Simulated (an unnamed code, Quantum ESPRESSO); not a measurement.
# Quantum ESPRESSO and the unnamed code on the carriers of CO2 (invented, CdI2 type), part 2 of 5

Aim: do two plane-wave programs agree on the gap, masses and deformation potentials of CO2 (invented, CdI2 type)?

Quantum ESPRESSO 7.5 and the unnamed code; DFT PBEsol, scalar-relativistic, plane waves, GBRV ultrasoft pseudopotentials (the session's first sound run).

So far. Step 2 (Ground state, Quantum ESPRESSO): At this level the gap is 4.79 eV on the k-mesh of the self-consistent run, which can miss the band edges.

**3. Bands over the whole zone, Quantum ESPRESSO**

A mesh of 18×18×8 points at fixed density shows where the extrema lie and feeds the interpolation.

Input file nscf.in:

```
&CONTROL
  verbosity = 'high'
  calculation = 'nscf'
  prefix      = 'x'
  outdir      = './tmp'
  pseudo_dir  = './pseudo'
/
&SYSTEM
  nbnd = 17
  ibrav       = 0
  nat         = 3
  ntyp        = 2
  ecutwfc     = 45.0
  ecutrho     = 270.0
  occupations = 'fixed'
/
&ELECTRONS
  diago_full_acc = .true.
  diago_thr_init = 1.0d-9
  conv_thr         = 1.0d-12
  mixing_beta      = 0.7
  electron_maxstep = 100
/
ATOMIC_SPECIES
 C      12.0110  C.upf
 O      15.9990  O.upf
CELL_PARAMETERS angstrom
     2.348070461    0.000000000    0.000000000
    -1.174035231    2.033488669    0.000000000
     0.000000000    0.000000000    5.103641151
ATOMIC_POSITIONS crystal
 C      0.000000000   0.000000000   0.000000000
 O      0.333333333   0.666666667   0.171556534
 O      0.666666667   0.333333333   0.828443466
K_POINTS automatic
 18 18 8 0 0 0
```

The run is started by

```bash
$ OMP_NUM_THREADS=1 mpirun -n 4 pw.x -nk 4 -in nscf.in > nscf.out
```

Log:

```text
[banner, memory and clock lines left out]
Program PWSCF v.7.5

     Atomic positions and unit cell read from directory:
     ./tmp/x.save/

     Message from routine setup:
     using ibrav=0 with symmetry is DISCOURAGED, use correct ibrav instead

     G-vector sticks info

     bravais-lattice index     =            0
     lattice parameter (alat)  =       4.4372  a.u.
     unit-cell volume          =     164.4484 (a.u.)^3
     number of atoms/cell      =            3
     number of atomic types    =            2
     number of electrons       =        16.00
     number of Kohn-Sham states=           17
     kinetic-energy cutoff     =      45.0000  Ry
     charge density cutoff     =     270.0000  Ry
     Exchange-correlation= SLA  PW   PSX  PSC
                           (   1   4  10   8   0   0   0)

     celldm(1)=   4.437210  celldm(2)=   0.000000  celldm(3)=   0.000000
     celldm(4)=   0.000000  celldm(5)=   0.000000  celldm(6)=   0.000000

     crystal axes: (cart. coord. in units of alat)
               a(1) = (   1.000000   0.000000   0.000000 )
               a(2) = (  -0.500000   0.866025   0.000000 )
               a(3) = (   0.000000   0.000000   2.173547 )

     reciprocal axes: (cart. coord. in units 2 pi/alat)
               b(1) = (  1.000000  0.577350 -0.000000 )
               b(2) = (  0.000000  1.154701  0.000000 )
               b(3) = (  0.000000 -0.000000  0.460077 )

     PseudoPot. # 1 for C  read from file:
     ./pseudo/C.upf
     Pseudo is Ultrasoft + core correction, Zval =  4.0
     Using radial grid of  721 points,  4 beta functions with:
                l(1) =   0
                l(2) =   0
                l(3) =   1
                l(4) =   1
     Q(r) pseudized with  8 coefficients,  rinner =    1.100   1.100   1.100

     PseudoPot. # 2 for O  read from file:
     ./pseudo/O.upf
     Pseudo is Ultrasoft + core correction, Zval =  6.0
     Using radial grid of  737 points,  5 beta functions with:
                l(1) =   0
                l(2) =   0
                l(3) =   1
                l(4) =   1
                l(5) =   2
     Q(r) pseudized with  8 coefficients,  rinner =    0.900   0.900   0.900
                                                       0.900   0.900

     atomic species   valence    mass     pseudopotential
     C                 4.00    12.01100     C ( 1.00)
     O                 6.00    15.99900     O ( 1.00)

     12 Sym. Ops., with inversion, found

   Cartesian axes

     site n.     atom                  positions (alat units)
         1        C      tau(   1) = (   0.0000000   0.0000000   0.0000000  )
         2        O      tau(   2) = (  -0.0000000   0.5773503   0.3728862  )
         3        O      tau(   3) = (   0.5000000   0.2886751   1.8006607  )

   Crystallographic axes

     site n.     atom                  positions (cryst. coord.)
         1        C      tau(   1) = (  0.0000000  0.0000000  0.0000000  )
         2        O      tau(   2) = (  0.3333333  0.6666667  0.1715565  )
         3        O      tau(   3) = (  0.6666667  0.3333333  0.8284435  )

     number of k points=   266
                       cart. coord. in units 2pi/alat
        k(    1) = (   0.0000000   0.0000000   0.0000000), wk =   0.0007716
        k(    2) = (   0.0000000   0.0000000   0.0575097), wk =   0.0015432
        k(    3) = (   0.0000000   0.0000000   0.1150194), wk =   0.0015432
        k(    4) = (   0.0000000   0.0000000   0.1725291), wk =   0.0015432
        k(    5) = (   0.0000000   0.0000000  -0.2300387), wk =   0.0007716
        k(    6) = (   0.0000000   0.0641500   0.0000000), wk =   0.0046296
        [...]

                       cryst. coord.
        k(    1) = (   0.0000000   0.0000000   0.0000000), wk =   0.0007716
        k(    2) = (   0.0000000   0.0000000   0.1250000), wk =   0.0015432
        k(    3) = (   0.0000000   0.0000000   0.2500000), wk =   0.0015432
        k(    4) = (   0.0000000   0.0000000   0.3750000), wk =   0.0015432
        k(    5) = (   0.0000000   0.0000000  -0.5000000), wk =   0.0007716
        k(    6) = (   0.0000000   0.0555556   0.0000000), wk =   0.0046296
        [...]

     Dense  grid:    12357 G-vectors     FFT dimensions: (  24,  24,  54)

     Smooth grid:     6761 G-vectors     FFT dimensions: (  20,  20,  45)

     Check: negative core charge=   -0.000004

     The potential is recalculated from file :
     ./tmp/x.save/charge-density

     Starting wfcs are   12 randomized atomic wfcs +    5 random wfcs

     Band Structure Calculation
     Davidson diagonalization with overlap

     Computing kpt #:     1  of    67 on this pool

     Computing kpt #:     2  of    67 on this pool

     Computing kpt #:     3  of    67 on this pool

     Computing kpt #:     4  of    67 on this pool

     Computing kpt #:     5  of    67 on this pool

     Computing kpt #:     6  of    67 on this pool

     Computing kpt #:     7  of    67 on this pool

     Computing kpt #:     8  of    67 on this pool

     Computing kpt #:     9  of    67 on this pool

     Computing kpt #:    10  of    67 on this pool

     Computing kpt #:    11  of    67 on this pool

     Computing kpt #:    12  of    67 on this pool

     Computing kpt #:    13  of    67 on this pool

     Computing kpt #:    14  of    67 on this pool

     Computing kpt #:    15  of    67 on this pool

     Computing kpt #:    16  of    67 on this pool

[...]
Computing kpt #:    60  of    67 on this pool

     Computing kpt #:    61  of    67 on this pool

     Computing kpt #:    62  of    67 on this pool

     Computing kpt #:    63  of    67 on this pool

     Computing kpt #:    64  of    67 on this pool

     Computing kpt #:    65  of    67 on this pool

     Computing kpt #:    66  of    67 on this pool

     Computing kpt #:    67  of    67 on this pool

     ethr =  1.00E-09,  avg # of iterations = 19.7

     End of band structure calculation

          k = 0.0000 0.0000 0.0000 (   825 PWs)   bands (ev):

   -19.9962 -14.4409  -2.2571   2.9669   2.9669   3.7465   4.1851   4.1851
    11.0403  11.0602  11.9187  11.9187  15.9627  25.7887  28.9552  30.2657
    30.7981

          k = 0.0000 0.0000 0.0575 (   843 PWs)   bands (ev):

   -19.9949 -14.4469  -2.2052   2.9666   2.9666   3.6419   4.1854   4.1854
    11.0343  11.1476  11.9177  11.9177  15.9363  25.7239  29.0467  30.3003
    30.7857

          k = 0.0000 0.0000 0.1150 (   855 PWs)   bands (ev):

   -19.9917 -14.4614  -2.0742   2.9663   2.9663   3.3894   4.1863   4.1863
    11.0330  11.3426  11.9159  11.9159  15.8701  25.5849  29.2216  30.4025
    30.7565

          k = 0.0000 0.0000 0.1725 (   842 PWs)   bands (ev):

   -19.9885 -14.4758  -1.9339   2.9661   2.9661   3.1349   4.1872   4.1872
    11.0331  11.5333  11.9143  11.9143  15.8002  25.4646  29.3409  30.5247
    30.7278

     [... levels at further points cut ...]
          k =-0.2778 0.5453-0.1725 (   831 PWs)   bands (ev):

   -14.0594 -13.0785  -7.3655  -3.2804  -2.4337  -1.4256   3.6696   4.2262
    11.6029  14.6070  15.2094  15.4656  22.3708  24.1545  24.8291  26.0581
    26.8288

     highest occupied, lowest unoccupied level (ev):     4.6551    9.4432

     XML data file, pseudopotentials, collected wavefunctions
```

Numbers from this step:

```yaml
gap_on_the_band_mesh: 4.788 eV
```

**4. Effective masses, Quantum ESPRESSO**

The curvature is taken from levels at small steps around each extremum, in 13 directions and at two step lengths.

bands.in, as its differences from nscf.in of step 3:

```diff
@@ -2,3 +2,3 @@
   verbosity = 'high'
-  calculation = 'nscf'
+  calculation = 'bands'
   prefix      = 'x'
@@ -34,3 +34,12 @@
  O      0.666666667   0.333333333   0.828443466
-K_POINTS automatic
- 18 18 8 0 0 0
+K_POINTS crystal
+ 159
+   0.000000000 -0.500000000  0.000000000 1
+   0.014948281 -0.507474141  0.000000000 1
+   0.000000000 -0.487054409  0.000000000 1
+   0.000000000 -0.500000000  0.032490789 1
+   0.010570031 -0.496131100  0.000000000 1
+   0.010570031 -0.514438931  0.000000000 1
+   0.010570031 -0.505285015  0.022974457 1
+   0.010570031 -0.505285015 -0.022974457 1
+      [... 151 more points cut here ...]
```

The run is started by

```bash
$ OMP_NUM_THREADS=1 mpirun -n 4 pw.x -nk 4 -in bands.in > bands.out
```

Log:

```text
[banner, memory and clock lines left out]
Program PWSCF v.7.5

     Atomic positions and unit cell read from directory:
     ./tmp/x.save/

     Message from routine setup:
     using ibrav=0 with symmetry is DISCOURAGED, use correct ibrav instead

     G-vector sticks info

     bravais-lattice index     =            0
     lattice parameter (alat)  =       4.4372  a.u.
     unit-cell volume          =     164.4484 (a.u.)^3
     number of atoms/cell      =            3
     number of atomic types    =            2
     number of electrons       =        16.00
     number of Kohn-Sham states=           17
     kinetic-energy cutoff     =      45.0000  Ry
     charge density cutoff     =     270.0000  Ry
     Exchange-correlation= SLA  PW   PSX  PSC
                           (   1   4  10   8   0   0   0)

     celldm(1)=   4.437210  celldm(2)=   0.000000  celldm(3)=   0.000000
     celldm(4)=   0.000000  celldm(5)=   0.000000  celldm(6)=   0.000000

     crystal axes: (cart. coord. in units of alat)
               a(1) = (   1.000000   0.000000   0.000000 )
               a(2) = (  -0.500000   0.866025   0.000000 )
               a(3) = (   0.000000   0.000000   2.173547 )

     reciprocal axes: (cart. coord. in units 2 pi/alat)
               b(1) = (  1.000000  0.577350 -0.000000 )
               b(2) = (  0.000000  1.154701  0.000000 )
               b(3) = (  0.000000 -0.000000  0.460077 )

     PseudoPot. # 1 for C  read from file:
     ./pseudo/C.upf
     Pseudo is Ultrasoft + core correction, Zval =  4.0
     Using radial grid of  721 points,  4 beta functions with:
                l(1) =   0
                l(2) =   0
                l(3) =   1
                l(4) =   1
     Q(r) pseudized with  8 coefficients,  rinner =    1.100   1.100   1.100

     PseudoPot. # 2 for O  read from file:
     ./pseudo/O.upf
     Pseudo is Ultrasoft + core correction, Zval =  6.0
     Using radial grid of  737 points,  5 beta functions with:
                l(1) =   0
                l(2) =   0
                l(3) =   1
                l(4) =   1
                l(5) =   2
     Q(r) pseudized with  8 coefficients,  rinner =    0.900   0.900   0.900
                                                       0.900   0.900

     atomic species   valence    mass     pseudopotential
     C                 4.00    12.01100     C ( 1.00)
     O                 6.00    15.99900     O ( 1.00)

     12 Sym. Ops., with inversion, found

   Cartesian axes

     site n.     atom                  positions (alat units)
         1        C      tau(   1) = (   0.0000000   0.0000000   0.0000000  )
         2        O      tau(   2) = (  -0.0000000   0.5773503   0.3728862  )
         3        O      tau(   3) = (   0.5000000   0.2886751   1.8006607  )

   Crystallographic axes

     site n.     atom                  positions (cryst. coord.)
         1        C      tau(   1) = (  0.0000000  0.0000000  0.0000000  )
         2        O      tau(   2) = (  0.3333333  0.6666667  0.1715565  )
         3        O      tau(   3) = (  0.6666667  0.3333333  0.8284435  )

     number of k points=   159
                       cart. coord. in units 2pi/alat
        k(    1) = (   0.0000000  -0.5773503   0.0000000), wk =   0.0125786
        k(    2) = (   0.0149483  -0.5773503   0.0000000), wk =   0.0125786
        k(    3) = (   0.0000000  -0.5624020   0.0000000), wk =   0.0125786
        k(    4) = (   0.0000000  -0.5773503   0.0149483), wk =   0.0125786
        k(    5) = (   0.0105700  -0.5667802   0.0000000), wk =   0.0125786
        k(    6) = (   0.0105700  -0.5879203   0.0000000), wk =   0.0125786
        [...]

                       cryst. coord.
        k(    1) = (   0.0000000  -0.5000000   0.0000000), wk =   0.0125786
        k(    2) = (   0.0149483  -0.5074741   0.0000000), wk =   0.0125786
        k(    3) = (   0.0000000  -0.4870544   0.0000000), wk =   0.0125786
        k(    4) = (   0.0000000  -0.5000000   0.0324908), wk =   0.0125786
        k(    5) = (   0.0105700  -0.4961311   0.0000000), wk =   0.0125786
        k(    6) = (   0.0105700  -0.5144389   0.0000000), wk =   0.0125786
        [...]

     Dense  grid:    12357 G-vectors     FFT dimensions: (  24,  24,  54)

     Smooth grid:     6761 G-vectors     FFT dimensions: (  20,  20,  45)

     Check: negative core charge=   -0.000004

     The potential is recalculated from file :
     ./tmp/x.save/charge-density

     Starting wfcs are   12 randomized atomic wfcs +    5 random wfcs

     Band Structure Calculation
     Davidson diagonalization with overlap

     Computing kpt #:     1  of    40 on this pool

     Computing kpt #:     2  of    40 on this pool

     Computing kpt #:     3  of    40 on this pool

     Computing kpt #:     4  of    40 on this pool

     Computing kpt #:     5  of    40 on this pool

     Computing kpt #:     6  of    40 on this pool

     Computing kpt #:     7  of    40 on this pool

     Computing kpt #:     8  of    40 on this pool

     Computing kpt #:     9  of    40 on this pool

     Computing kpt #:    10  of    40 on this pool

     Computing kpt #:    11  of    40 on this pool

     Computing kpt #:    12  of    40 on this pool

     Computing kpt #:    13  of    40 on this pool

     Computing kpt #:    14  of    40 on this pool

     Computing kpt #:    15  of    40 on this pool

     Computing kpt #:    16  of    40 on this pool

[...]
Computing kpt #:    33  of    40 on this pool

     Computing kpt #:    34  of    40 on this pool

     Computing kpt #:    35  of    40 on this pool

     Computing kpt #:    36  of    40 on this pool

     Computing kpt #:    37  of    40 on this pool

     Computing kpt #:    38  of    40 on this pool

     Computing kpt #:    39  of    40 on this pool

     Computing kpt #:    40  of    40 on this pool

     ethr =  1.00E-09,  avg # of iterations = 24.3

     End of band structure calculation

          k = 0.0000-0.5774 0.0000 (   844 PWs)   bands (ev):

   -15.0851 -13.2830  -6.6024  -4.3926  -0.9304   1.3629   3.9892   4.2263
     9.4432  12.9341  14.6270  16.2370  20.3525  22.5450  23.3995  28.6632
    30.9550

          k = 0.0149-0.5774 0.0000 (   840 PWs)   bands (ev):

   -15.0814 -13.2813  -6.6036  -4.3883  -0.9481   1.3583   3.9943   4.2129
     9.4581  12.9506  14.6245  16.2358  20.3600  22.5473  23.4043  28.6624
    30.9533

          k = 0.0000-0.5624 0.0000 (   846 PWs)   bands (ev):

   -15.1137 -13.2642  -6.6015  -4.3725  -0.9264   1.3559   3.9917   4.2278
     9.4464  12.9362  14.6241  16.2338  20.3373  22.5216  23.4442  28.6490
    30.9683

          k = 0.0000-0.5774 0.0149 (   846 PWs)   bands (ev):

   -15.0851 -13.2831  -6.6027  -4.3929  -0.9304   1.3643   3.9891   4.2261
     9.4433  12.9354  14.6272  16.2312  20.3595  22.5343  23.4037  28.6552
    30.8293

     [... levels at further points cut ...]
          k = 0.2341 0.3583-0.0173 (   842 PWs)   bands (ev):

   -16.6316 -12.6033  -5.1956  -3.7305  -0.9269   0.8265   2.7522   4.6437
    11.3321  13.4795  14.5719  15.6022  19.2211  24.1367  25.1254  26.3885
    30.7354

     XML data file, pseudopotentials, collected wavefunctions
```

This step gave:

```
gap                             : 4.781 eV
least direct gap at the extrema : 5.217 eV
```

Principal masses from central differences at 0.008 and 0.03 1/Å; none where several bands meet, where no mass tensor could be fitted or where the gap at the point is too small for a parabola; 0.04 and 0.08 1/Å away from Γ, extrapolated to zero step, since the plane-wave count jumps with k. Band extrema:

```
      band           point      k1      k2       k3  valleys in the zone  degeneracy  E - E_VBM (eV)  direct gap there (eV)  m1 (m_e)  m2 (m_e)  m3 (m_e)  DOS mass of one valley (m_e)  conductivity mass (m_e)  non-parabolicity (1/eV)
conduction               M       0     0.5        0                    3           1           4.781                  5.217     0.408      1.87      56.1                           3.5                    0.999                        -
   valence  (0,0.19,-0.11)       0  0.1869  -0.1117                    6           1               0                  6.253         -         -         -                             -                        -                        -
   valence        Γ-K 0.65  0.2168  0.2168        0                    6           1         -0.0086                  6.735      1.54      2.11      4.59                          2.47                     2.24                        -
```

Cartesian directions of the cell. Directional masses, by row:

```
      band           point  branch from the edge  offset from the edge (eV)  m along 100 (m_e)  m along 010 (m_e)  m along 001 (m_e)  m along 110 (m_e)  m along 101 (m_e)  m along 011 (m_e)  m along 111 (m_e)
conduction               M                     1                          0              0.408               1.88               46.1              0.671              0.809               4.38               1.03
   valence  (0,0.19,-0.11)                     1                          0              0.301               2.15                  -              0.528              0.602               4.27              0.791
   valence        Γ-K 0.65                     1                          0               1.94               1.66               4.58               1.57               2.84               2.38               2.03
```

The refined gap is 4.781 eV, 8 meV under the value on the ground-state mesh, which misses an extremum.

(Part 2 of 5 ends here.)

[Launcher and loader lines and one remark on files are left out of these logs.]

[Logs are printed without paths, hosts, clocks, repeated set-up lines and the standing remarks that a program may print on its own settings, such as how far it seeks lower states.]

[Hosts, paths, dates, database ids (printed as entryN), source tags and the programs' standing remarks are cut or masked in the printed files.]
